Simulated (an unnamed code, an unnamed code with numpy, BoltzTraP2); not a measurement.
# BeAs2C (invented, chalcopyrite type): Seebeck coefficient, 600 K against p-type doping, fitted and tested on a withheld row

System: BeAs2C (invented, chalcopyrite type), 2 Be, 2 C and 4 As in the cell, space group I-42d. Cell as run: a = 5.861, b = 5.861, c = 5.861 Å, angles 130.6, 130.6, 72.4°, 8 atoms. From the study “Carriers in BeAs2C (invented, chalcopyrite type)”.

Method: DFT PBEsol, scalar-relativistic, plane waves, PAW (unnamed code). Settings shared by all rows: cutoff 420 eV. At 300 K and 1e18 cm⁻³ the holes give a Lorenz number of 2.37e-8 V²/K², against 1.86e-8 for one parabolic band: non-parabolic or further bands raise it, and so does an edge that the interpolation resolves poorly, so the value is rough. Semilocal functionals usually give gaps that are too small, and light masses that are too light along with them. Spin–orbit coupling is left out, which can shift and split bands of the heavier elements. The structure was built on a prototype and is not known to exist; its stability against other structures was not tested.

Boltzmann transport in rigid bands with a constant relaxation time, without phonon drag. Mean of the diagonal.

Computed values, one withheld:

```csv
p-type doping (cm⁻³),"Seebeck coefficient, 600 K (μV/K)"
1.000e17,805.9
1.000e18,613.8
3.000e18,?
1.000e19,417.4
3.000e19,326.8
1.000e20,234.1
3.000e20,158.9
1.000e21,89.7
```

Fit the rows given and predict the Seebeck coefficient, 600 K at p-type doping = 3.000e18 cm⁻³.

**Law.** For a non-degenerate semiconductor the Seebeck coefficient moves by (k/e) ln 10 = 198 μV/K for each decade of carriers, a straight line in log10 n. Only rows with |S| over 200 μV/K (a picked bound, near the onset of degeneracy) and past any maximum of |S| are used. In symbols, S = c0 + c1 log10 n, with Seebeck coefficient, 600 K in μV/K.

**Fit.** Least squares on 5 rows: the means are 18.6954 for log10 n and 479.6 for the value; the sums about the means are Sxx = 5.76362 and Sxy = -1105.19. So c1 = Sxy/Sxx = -191.752 and c0 = 479.6 − c1 × 18.6954 = 4064.48.

```csv
p-type doping (cm⁻³),log10 n,computed,fit,computed − fit
1.000e17,17,805.9,804.70,1.20
1.000e18,18,613.8,612.94,0.86
1.000e19,19,417.4,421.19,-3.79
3.000e19,19.477,326.8,329.73,-2.93
1.000e20,20,234.1,229.44,4.66
```

The slope is -192 μV/K a decade, 97 % of the non-degenerate 198.

**Prediction.** At p-type doping = 3.000e18 cm⁻³, log10 n = 18.477, so the law predicts 521.48 μV/K. The computed value is 519.6 μV/K, 1.88 below the prediction (0.4 % of it). The row lies between fitted rows, so this is an interpolation. The miss is smaller than the rms residual of the fit, 3.06.

Wall times in the study that this comes from, which may hold more runs than are used here (unnamed code, PBEsol, BeAs2C, 8 atoms, cutoff 420 eV), all on 4 threads of Intel Xeon Platinum 8259CL at 2.50GHz (Skylake/Cascade Lake), shared host:

| run | k-mesh | dense mesh | runs | wall time |
| --- | --- | --- | --- | --- |
| SCF | 6×6×6 | – | 1 | 7.3 s |
| cell relaxation | 6×6×6 | – | 1 | 17 s |
| cell relaxation | 8×8×8 | – | 2 | 23 to 24 s each |
| SCF, dense-mesh levels and bands, from a saved state | 8×8×8 | 14×14×14 | 1 | 31 s |
| SCF and states at listed k-points, from a saved state | 8×8×8 | – | 1 | 26 s |

[Launcher and loader lines and one remark on files are left out of these logs.]

[Logs are printed without paths, hosts, clocks, repeated set-up lines and the standing remarks that a program may print on its own settings, such as how far it seeks lower states.]

[Hosts, paths, dates, database ids (printed as entryN), source tags and the programs' standing remarks are cut or masked in the printed files.]
